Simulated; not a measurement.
# Depolarisation of Rb on Al(111): the Topping model put to the test

In Topping's model the dipole per adsorbate falls as μ = μ₀/(1 + 9αn^(3/2)), with n the density and α a polarisability, so 1/μ is a straight line in n^(3/2).

Set-up. Plane waves with PAW datasets (the program's set soft_2), PBE-D3(BJ); 4 layers at the tabulated experimental lattice constant with the lower two held, adsorbates relaxed from the hcp site, dipole correction. μ is the change of the cell's dipole per adsorbate, positive end outwards.

| run | n^(3/2) (nm⁻³) | 1/μ (1/D) |
| --- | --- | --- |
| 0.0625 ML | 0.83 | 0.199 |
| 0.111 ML | 1.96 | ? |
| 0.25 ML | 6.60 | 0.635 |

**Question.** What value belongs in the row marked “?”, and how far can the other rows tell?

Two rows fix a line: slope = (0.635 − 0.199) / (6.60 − 0.83) = 0.07556, intercept 0.13629. The intercept gives μ₀ = 1/0.1363 = 7.34 D, and slope over intercept 9α = 0.554 nm³, or α = 62 Å³, an effective value that holds the metal's image. At 1.96 it gives 0.07556 × 1.96 + 0.13629 = 0.284 1/D. Rounding of the rows alone allows about ±0.001 1/D there; two rows can't show whether the line holds.

The run itself gives 0.247 1/D: a miss of −0.037 1/D, or 15.0 % of the value. In dipoles that is 3.52 D predicted against 4.05 D found. A miss this large means that the model doesn't hold over this range, and μ₀ and α above are fit values without physical meaning.

**Limits.** Heights and bonding change with coverage, which the model leaves out; its factor is about 9 for square and hexagonal arrays and differs for rectangular ones and rows; and slabs this thin add errors of their own. The test is put only to electropositive adsorbates whose dipole falls by a fifth or more between the two rows shown.

Measured cost of this study's runs, whether or not they are used above (cutoff 420 eV), all on 4 threads of Intel Xeon 6975P-C (Granite Rapids), shared host:

| run | level | formula | atoms | k-mesh | wall time |
| --- | --- | --- | --- | --- | --- |
| relaxation of atoms | PBE-D3(BJ) | Al | 4 | 12×12×1 | 1.9 s |
| relaxation of atoms | PBE-D3(BJ) | RbAl64 | 65 | 3×3×1 | 3.4 min |
| relaxation of atoms | PBE-D3(BJ) | RbAl36 | 37 | 4×4×1 | 88 s |
| relaxation of atoms and DOS | PBE-D3(BJ) | RbAl16 | 17 | 6×6×1 | 38 s |
| SCF | PBE-D3(BJ) | RbAl16 | 17 | 6×6×1 | 5.3 s |
| SCF | PBE-D3(BJ) | Al | 16 | 6×6×1 | 3.9 s |
| SCF | PBE-D3(BJ), spin-polarised | Rb | 1 | 6×6×1 | 3.6 s |
